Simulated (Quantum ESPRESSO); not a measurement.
# BN (3C polytype, cell built by hand): band edges, effective masses and transport, part 2 of 5

How do electrons and holes move in BN (3C polytype, cell built by hand)? Find the band edges, their curvature and the transport coefficients against doping.

Quantum ESPRESSO 7.5; DFT PBEsol, scalar-relativistic, plane waves, GBRV ultrasoft pseudopotentials.

So far, gap on the ground-state mesh (eV): step 2 (a first look on a coarse mesh) 4.29.

### 3. Relaxation

Band edges move by tens of meV for each per cent of volume, so cell and ions are relaxed before anything is read from the bands.

relax.in

```
 &control
    calculation='vc-relax',
    prefix='x',
    outdir='./tmp',
    pseudo_dir='./pseudo',
    tprnfor=.true.,
    tstress=.true.,
    forc_conv_thr=2.0d-05,
    etot_conv_thr=1.0d-07,
    nstep=40,
 /
 &system
    ibrav=0,
    nat=2,
    ntyp=2,
    ecutwfc=45.0,
    ecutrho=270.0,
    occupations='fixed',
    nbnd=6,
 /
 &electrons
    conv_thr=1.0d-11,
    mixing_beta=0.7,
    electron_maxstep=100,
 /
 &ions
 /
 &cell
    press_conv_thr=0.1,
 /
ATOMIC_SPECIES
 B      10.8100  B.upf
 N      14.0070  N.upf
CELL_PARAMETERS angstrom
     0.000000000    1.803122000    1.803122000
     1.803122000    0.000000000    1.803122000
     1.803122000    1.803122000    0.000000000
ATOMIC_POSITIONS crystal
 B      0.000000000   0.000000000   0.000000000
 N      0.750000000   0.750000000   0.750000000
K_POINTS automatic
 10 10 10 0 0 0
```

Launch:

```bash
$ OMP_NUM_THREADS=1 mpirun -n 4 pw.x -nk 4 -in relax.in > relax.out
```

Log:

```text
[banner, memory and clock lines left out]
Program PWSCF v.7.5

     Message from routine setup:
     using ibrav=0 with symmetry is DISCOURAGED, use correct ibrav instead

     G-vector sticks info

     bravais-lattice index     =            0
     lattice parameter (alat)  =       4.8188  a.u.
     unit-cell volume          =      79.1229 (a.u.)^3
     number of atoms/cell      =            2
     number of atomic types    =            2
     number of electrons       =         8.00
     number of Kohn-Sham states=            6
     kinetic-energy cutoff     =      45.0000  Ry
     charge density cutoff     =     270.0000  Ry
     scf convergence threshold =      1.0E-11
     mixing beta               =       0.7000
     number of iterations used =            8  plain     mixing
     energy convergence thresh.=      1.0E-07
     force convergence thresh. =      2.0E-05
     press convergence thresh. =      1.0E-01
     Exchange-correlation= SLA  PW   PSX  PSC
                           (   1   4  10   8   0   0   0)
     nstep                     =           40

     celldm(1)=   4.818801  celldm(2)=   0.000000  celldm(3)=   0.000000
     celldm(4)=   0.000000  celldm(5)=   0.000000  celldm(6)=   0.000000

     crystal axes: (cart. coord. in units of alat)
               a(1) = (   0.000000   0.707107   0.707107 )
               a(2) = (   0.707107   0.000000   0.707107 )
               a(3) = (   0.707107   0.707107   0.000000 )

     reciprocal axes: (cart. coord. in units 2 pi/alat)
               b(1) = ( -0.707107  0.707107  0.707107 )
               b(2) = (  0.707107 -0.707107  0.707107 )
               b(3) = (  0.707107  0.707107 -0.707107 )

     PseudoPot. # 1 for B  read from file:
     ./pseudo/B.upf
     Pseudo is Ultrasoft + core correction, Zval =  3.0
     Using radial grid of  781 points,  4 beta functions with:
                l(1) =   0
                l(2) =   0
                l(3) =   1
                l(4) =   1
     Q(r) pseudized with  8 coefficients,  rinner =    1.100   1.100   1.100

     PseudoPot. # 2 for N  read from file:
     ./pseudo/N.upf
     Pseudo is Ultrasoft + core correction, Zval =  5.0
     Using radial grid of  729 points,  4 beta functions with:
                l(1) =   0
                l(2) =   0
                l(3) =   1
                l(4) =   1
     Q(r) pseudized with  8 coefficients,  rinner =    0.900   0.900   0.900

     atomic species   valence    mass     pseudopotential
     B                 3.00    10.81000     B ( 1.00)
     N                 5.00    14.00700     N ( 1.00)

     24 Sym. Ops. (no inversion) found

   Cartesian axes

     site n.     atom                  positions (alat units)
         1        B      tau(   1) = (   0.0000000   0.0000000   0.0000000  )
         2        N      tau(   2) = (   1.0606602   1.0606602   1.0606602  )

     number of k points=    47
                       cart. coord. in units 2pi/alat
        k(    1) = (   0.0000000   0.0000000   0.0000000), wk =   0.0020000
        k(    2) = (   0.0707107   0.0707107  -0.0707107), wk =   0.0160000
        k(    3) = (   0.1414214   0.1414214  -0.1414214), wk =   0.0160000
        k(    4) = (   0.2121320   0.2121320  -0.2121320), wk =   0.0160000
        k(    5) = (   0.2828427   0.2828427  -0.2828427), wk =   0.0160000
        k(    6) = (  -0.3535534  -0.3535534   0.3535534), wk =   0.0080000
        k(    7) = (   0.1414214  -0.0000000   0.0000000), wk =   0.0120000
        k(    8) = (   0.2121320   0.0707107  -0.0707107), wk =   0.0480000
        k(    9) = (   0.2828427   0.1414214  -0.1414214), wk =   0.0480000
        k(   10) = (   0.3535534   0.2121320  -0.2121320), wk =   0.0480000
        k(   11) = (  -0.2828427  -0.4242641   0.4242641), wk =   0.0480000
        k(   12) = (  -0.2121320  -0.3535534   0.3535534), wk =   0.0480000
        k(   13) = (  -0.1414214  -0.2828427   0.2828427), wk =   0.0480000
        k(   14) = (  -0.0707107  -0.2121320   0.2121320), wk =   0.0480000
        k(   15) = (   0.0000000  -0.1414214   0.1414214), wk =   0.0240000
        k(   16) = (   0.2828427  -0.0000000   0.0000000), wk =   0.0120000
[...]
Dense  grid:     5961 G-vectors     FFT dimensions: (  25,  25,  25)

     Smooth grid:     3215 G-vectors     FFT dimensions: (  24,  24,  24)

     Initial potential from superposition of free atoms

     starting charge       7.9997, renormalised to       8.0000
     Starting wfcs are    8 randomized atomic wfcs

     per-process dynamical memory:    10.7 Mb

     Self-consistent Calculation

     iteration #  1     ecut=    45.00 Ry     beta= 0.70
     Davidson diagonalization with overlap
     ethr =  1.00E-02,  avg # of iterations =  2.7

     total energy              =     -26.58438135 Ry
     estimated scf accuracy    <       0.21280864 Ry

     iteration #  2     ecut=    45.00 Ry     beta= 0.70
     Davidson diagonalization with overlap
     ethr =  2.66E-03,  avg # of iterations =  2.1

     total energy              =     -26.63620464 Ry
     estimated scf accuracy    <       0.06911102 Ry

     iteration #  3     ecut=    45.00 Ry     beta= 0.70
     Davidson diagonalization with overlap
     ethr =  8.64E-04,  avg # of iterations =  2.1

     total energy              =     -26.64772204 Ry
     estimated scf accuracy    <       0.00084886 Ry

     iteration #  4     ecut=    45.00 Ry     beta= 0.70
     Davidson diagonalization with overlap
     ethr =  1.06E-05,  avg # of iterations =  5.0

     total energy              =     -26.64798552 Ry
     estimated scf accuracy    <       0.00037169 Ry

     iteration #  5     ecut=    45.00 Ry     beta= 0.70
     Davidson diagonalization with overlap
     ethr =  4.65E-06,  avg # of iterations =  2.4

     total energy              =     -26.64809357 Ry
     estimated scf accuracy    <       0.00013652 Ry

     iteration #  6     ecut=    45.00 Ry     beta= 0.70
     Davidson diagonalization with overlap
     ethr =  1.71E-06,  avg # of iterations =  2.0

     total energy              =     -26.64811543 Ry
     estimated scf accuracy    <       0.00000037 Ry

     iteration #  7     ecut=    45.00 Ry     beta= 0.70
     Davidson diagonalization with overlap
     ethr =  4.61E-09,  avg # of iterations =  4.0

     total energy              =     -26.64811632 Ry
     estimated scf accuracy    <       0.00000036 Ry

     iteration #  8     ecut=    45.00 Ry     beta= 0.70
     Davidson diagonalization with overlap
     ethr =  4.49E-09,  avg # of iterations =  1.0

     total energy              =     -26.64811632 Ry
     estimated scf accuracy    <       0.00000006 Ry

[...]
./pseudo/N.upf
     Pseudo is Ultrasoft + core correction, Zval =  5.0
     Using radial grid of  729 points,  4 beta functions with:
                l(1) =   0
                l(2) =   0
                l(3) =   1
                l(4) =   1
     Q(r) pseudized with  8 coefficients,  rinner =    0.900   0.900   0.900

     atomic species   valence    mass     pseudopotential
     B                 3.00    10.81000     B ( 1.00)
     N                 5.00    14.00700     N ( 1.00)

     24 Sym. Ops. (no inversion) found

   Cartesian axes

     site n.     atom                  positions (alat units)
         1        B      tau(   1) = (  -0.0000000  -0.0000000   0.0000000  )
         2        N      tau(   2) = (   1.0610053   1.0610053   1.0610053  )

     number of k points=    47
                       cart. coord. in units 2pi/alat
[...]
k(   40) = (   0.0000000  -0.2827507   0.4241261), wk =   0.0480000
        k(   41) = (  -0.1413754  -0.5655014   0.7068768), wk =   0.0480000
        k(   42) = (  -0.0706877  -0.4948137   0.6361891), wk =   0.0960000
        k(   43) = (  -0.0000000  -0.4241261   0.5655014), wk =   0.0480000
        k(   44) = (  -0.7068768   0.1413754  -0.0000000), wk =   0.0240000
        k(   45) = (  -0.1413754  -0.4241261   0.7068768), wk =   0.0480000
        k(   46) = (  -0.0706877  -0.3534384   0.6361891), wk =   0.0480000
        k(   47) = (  -0.7068768   0.2827507   0.0000000), wk =   0.0240000

     Dense  grid:     5961 G-vectors     FFT dimensions: (  25,  25,  25)

     Smooth grid:     3215 G-vectors     FFT dimensions: (  24,  24,  24)

     Initial potential from superposition of free atoms

     starting charge       7.9997, renormalised to       8.0000
     Starting wfcs are    8 randomized atomic wfcs

     per-process dynamical memory:    10.8 Mb

     Self-consistent Calculation

[...]
c_bands:  1 eigenvalues not converged
     c_bands:  1 eigenvalues not converged
[...]
total energy              =     -26.64809245 Ry
[...]
iteration #  6     ecut=    45.00 Ry     beta= 0.70
     Davidson diagonalization with overlap
     ethr =  1.81E-06,  avg # of iterations =  1.9

     total energy              =     -26.64811652 Ry
     estimated scf accuracy    <       0.00000027 Ry

     iteration #  7     ecut=    45.00 Ry     beta= 0.70
     Davidson diagonalization with overlap
     ethr =  3.36E-09,  avg # of iterations =  4.3

     total energy              =     -26.64811735 Ry
     estimated scf accuracy    <       0.00000034 Ry

     iteration #  8     ecut=    45.00 Ry     beta= 0.70
     Davidson diagonalization with overlap
     ethr =  3.36E-09,  avg # of iterations =  1.8

     total energy              =     -26.64811737 Ry
     estimated scf accuracy    <       0.00000003 Ry

     iteration #  9     ecut=    45.00 Ry     beta= 0.70
     Davidson diagonalization with overlap
     ethr =  3.92E-10,  avg # of iterations =  2.2

     total energy              =     -26.64811737 Ry
     estimated scf accuracy    <          1.2E-10 Ry

     iteration # 10     ecut=    45.00 Ry     beta= 0.70
     Davidson diagonalization with overlap
     ethr =  1.50E-12,  avg # of iterations =  3.4

     total energy              =     -26.64811737 Ry
     estimated scf accuracy    <          2.5E-12 Ry

     iteration # 11     ecut=    45.00 Ry     beta= 0.70
     Davidson diagonalization with overlap
     ethr =  1.00E-13,  avg # of iterations =  2.9

     total energy              =     -26.64811737 Ry
     estimated scf accuracy    <          5.6E-11 Ry

     iteration # 12     ecut=    45.00 Ry     beta= 0.70
     Davidson diagonalization with overlap
     ethr =  1.00E-13,  avg # of iterations =  2.7

     total energy              =     -26.64811737 Ry
     estimated scf accuracy    <          1.3E-12 Ry

     iteration # 13     ecut=    45.00 Ry     beta= 0.70
     Davidson diagonalization with overlap
     ethr =  1.00E-13,  avg # of iterations =  1.0

     End of self-consistent calculation

          k = 0.0000 0.0000 0.0000 (   411 PWs)   bands (ev):

[...]
k = 0.2828 0.2828-0.2828 (   407 PWs)   bands (ev):

[...]
k = 0.1414-0.0000 0.0000 (   391 PWs)   bands (ev):

[...]
k = 0.2121 0.0707-0.0707 (   400 PWs)   bands (ev):

[...]
k = 0.2828 0.1414-0.1414 (   399 PWs)   bands (ev):

[...]
k = 0.3534 0.2121-0.2121 (   407 PWs)   bands (ev):

[...]
k = 0.0000-0.1414 0.1414 (   395 PWs)   bands (ev):

[...]
k = 0.2828-0.0000 0.0000 (   407 PWs)   bands (ev):

[...]
k = 0.3534 0.0707-0.0707 (   405 PWs)   bands (ev):

[...]
k = 0.4241 0.1414-0.1414 (   404 PWs)   bands (ev):

[...]
k = 0.0000-0.2828 0.2828 (   405 PWs)   bands (ev):

[...]
k = 0.4241-0.0000 0.0000 (   411 PWs)   bands (ev):

[...]
k = 0.4948 0.0707-0.0707 (   412 PWs)   bands (ev):

[...]
k = 0.5655-0.0000 0.0000 (   404 PWs)   bands (ev):

[...]
k =-0.7069 0.0000 0.0000 (   388 PWs)   bands (ev):

[...]
k = 0.2828 0.1414 0.0000 (   393 PWs)   bands (ev):

[...]
k = 0.3534 0.2121-0.0707 (   403 PWs)   bands (ev):

[...]
k = 0.4241 0.1414 0.0000 (   407 PWs)   bands (ev):

[...]
k =-0.2121-0.4948 0.6362 (   405 PWs)   bands (ev):

[...]
k =-0.1414-0.4241 0.5655 (   402 PWs)   bands (ev):

[...]
k =-0.0707-0.3534 0.4948 (   403 PWs)   bands (ev):

[...]
k = 0.0000-0.2828 0.4241 (   406 PWs)   bands (ev):

[...]
k =-0.1414-0.5655 0.7069 (   412 PWs)   bands (ev):

[...]
k =-0.0707-0.4948 0.6362 (   408 PWs)   bands (ev):

[...]
k =-0.0000-0.4241 0.5655 (   401 PWs)   bands (ev):

    -3.3765   2.9962   3.6117   6.7500  19.4251  24.6421

          k =-0.7069 0.1414-0.0000 (   410 PWs)   bands (ev):

    -3.2947   2.4941   5.6163   5.7069  16.9316  21.4695

          k =-0.1414-0.4241 0.7069 (   408 PWs)   bands (ev):

    -3.7989   3.0486   4.7708   6.2547  20.2055  23.4463

          k =-0.0707-0.3534 0.6362 (   400 PWs)   bands (ev):

    -3.3005   2.8635   4.3488   5.7281  20.6342  23.6741

          k =-0.7069 0.2828 0.0000 (   400 PWs)   bands (ev):

    -3.1066   3.2555   4.5421   4.7340  19.8716  24.1932

     highest occupied, lowest unoccupied level (ev):    11.2300   15.5214

!    total energy              =     -26.64811737 Ry
     estimated scf accuracy    <          7.4E-14 Ry

     The total energy is the sum of the following terms:
     one-electron contribution =       4.67670002 Ry
     hartree contribution      =       3.54750706 Ry
     xc contribution           =      -8.47617133 Ry
     ewald contribution        =     -26.39615311 Ry

     convergence has been achieved in  13 iterations

     Forces acting on atoms (cartesian axes, Ry/au):

     atom    1 type  1   force =    -0.00000000    0.00000000   -0.00000000
     atom    2 type  2   force =    -0.00000000    0.00000000   -0.00000000

     Total force =     0.000000     Total SCF correction =     0.000000

     Computing stress (Cartesian axis) and pressure

          total   stress  (Ry/bohr**3)                   (kbar)     P=        0.01
   0.00000006   0.00000000   0.00000000            0.01        0.00        0.00
   0.00000000   0.00000006   0.00000000            0.00        0.01        0.00
   0.00000000   0.00000000   0.00000006            0.00        0.00        0.01

     XML data file, charge density, pseudopotentials, collected wavefunctions
```

Elapsed: 8.3 s, on 4 MPI ranks of Intel Xeon at 2.70GHz, shared host; peak memory 0.08 GiB; 31 s of CPU time.

Little changed from the start: no atom moved by 0.005 Å and no cell edge by 0.1 %.

Numbers from this step:

```yaml
free_energy: -362.5661 eV
energy_per_atom: -181.2831 eV
volume_per_atom: 5.868 Å³
pressure: 0.001 GPa
gap_on_the_ground_state_mesh: 4.291 eV
```

[end of part 2 of 5]

[Launcher and loader lines and one remark on files are left out of these logs.]

[Logs are printed without paths, hosts, clocks, repeated set-up lines and the standing remarks that a program may print on its own settings, such as how far it seeks lower states.]

[Hosts, paths, dates, database ids (printed as entryN), source tags and the programs' standing remarks are cut or masked in the printed files.]
